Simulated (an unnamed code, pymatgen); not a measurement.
## What does NiSn₅ look like in a diffractometer?

```cif
data_sample
_cell_length_a 11.76846
_cell_length_b 3.21347
_cell_length_c 8.12287
_cell_angle_alpha 90.0000
_cell_angle_beta 114.9650
_cell_angle_gamma 90.0000
_space_group_name_H-M_alt 'Cm'
_space_group_IT_number 8
loop_
_space_group_symop_operation_xyz
  'x,y,z'
  'x,-y,z'
  'x+1/2,y+1/2,z'
  'x+1/2,-y+1/2,z'
loop_
_atom_site_label
_atom_site_type_symbol
_atom_site_fract_x
_atom_site_fract_y
_atom_site_fract_z
_atom_site_occupancy
  Sn1 Sn 0.19329 0.500000 0.93668 1
  Sn2 Sn 0.36115 0.000000 0.72261 1
  Sn3 Sn 0.02888 0.000000 0.50851 1
  Sn4 Sn 0.73423 0.000000 0.34914 1
  Sn5 Sn 0.98790 0.000000 0.09607 1
  Ni1 Ni 0.86105 0.500000 0.22258 1
```

A made-up structure: cell and coordinates come from a PBEsol relaxation of a made-up starting structure.

Give the powder pattern for neutrons of λ = 1.1545 Å, 2θ from 1° to 25° (lines of intensity 0.1 or more; isotropic B of 0.23 Å² (Sn) and 0.3 Å² (Ni)).

| 2θ (°) | d (Å) | I | hkl |
| --- | --- | --- | --- |
| 8.992 | 7.3639 | 92.1 | 001 |
| 11.871 | 5.5820 | 24.7 | 2 0 -1 |
| 12.424 | 5.3344 | 46.9 | 200 |
| 17.047 | 3.8946 | 6.8 | 2 0 -2 |
| 18.040 | 3.6820 | 5.9 | 002 |
| 18.200 | 3.6497 | 3.2 | 201 |
| 21.626 | 3.0769 | 0.9 | 110 |
| 22.410 | 2.9706 | 7.1 | 1 1 -1 |
| 22.680 | 2.9357 | 27.2 | 4 0 -1 |
| 23.873 | 2.7910 | 100.0 | 4 0 -2 |
| 24.473 | 2.7236 | 3.1 | 111 |
| 24.641 | 2.7052 | 34.5 | 2 0 -3 |
| 24.998 | 2.6672 | 0.4 | 400 |

The strongest lines are 4 0 -2 at 23.87°, 001 at 8.99° and 200 at 12.42°. Calculated with pymatgen: kinematic powder neutron diffraction, constant wavelength, bound coherent scattering lengths of natural elements, Lorentz factor 1/(sin² θ cos θ), nuclear scattering alone.

Intensity goes as |F|² × multiplicity × Lorentz factor, with F = Σ b exp(−B s²) × Σ exp 2πi(hx + ky + lz) over the elements, s = sin θ/λ (b in fm):

| hkl | s (Å⁻¹) | Sn: b·T × phase sum | Ni: b·T × phase sum | abs F | m | L | I |
| --- | --- | --- | --- | --- | --- | --- | --- |
| 4 0 -2 | 0.179 | 6.18 × (5.51-0.03i) | 10.20 × (2.00-0.01i) | 54.4 | 2 | 23.9 | 100.0 |
| 201 | 0.137 | 6.20 × (-1.98+0.71i) | 10.24 × (1.88-0.68i) | 7.5 | 2 | 40.5 | 3.2 |
| 110 | 0.163 | 6.19 × (1.78-2.12i) | 10.22 × (-1.28+1.53i) | 3.3 | 4 | 28.9 | 0.9 |

For 4 0 -2, |F| is 66 % of what all atoms in phase would give; for 110 it is 4 %.

Measured cost of the runs behind these results (NiSn5), all on 4 threads of Arm Neoverse V1, shared host:

| program | run | level | atoms | k-mesh | cutoff | wall time |
| --- | --- | --- | --- | --- | --- | --- |
| pymatgen | neutron powder pattern | – | – | – | – | 1.3 s |
| unnamed code | cell relaxation | PBEsol, spin-polarised | 6 | 8×8×4 | 420 eV | 12 min |

[Logs are printed without paths, hosts, clocks, repeated set-up lines and the standing remarks that a program may print on its own settings, such as how far it seeks lower states.]

[A formula made up here can match a known compound.]
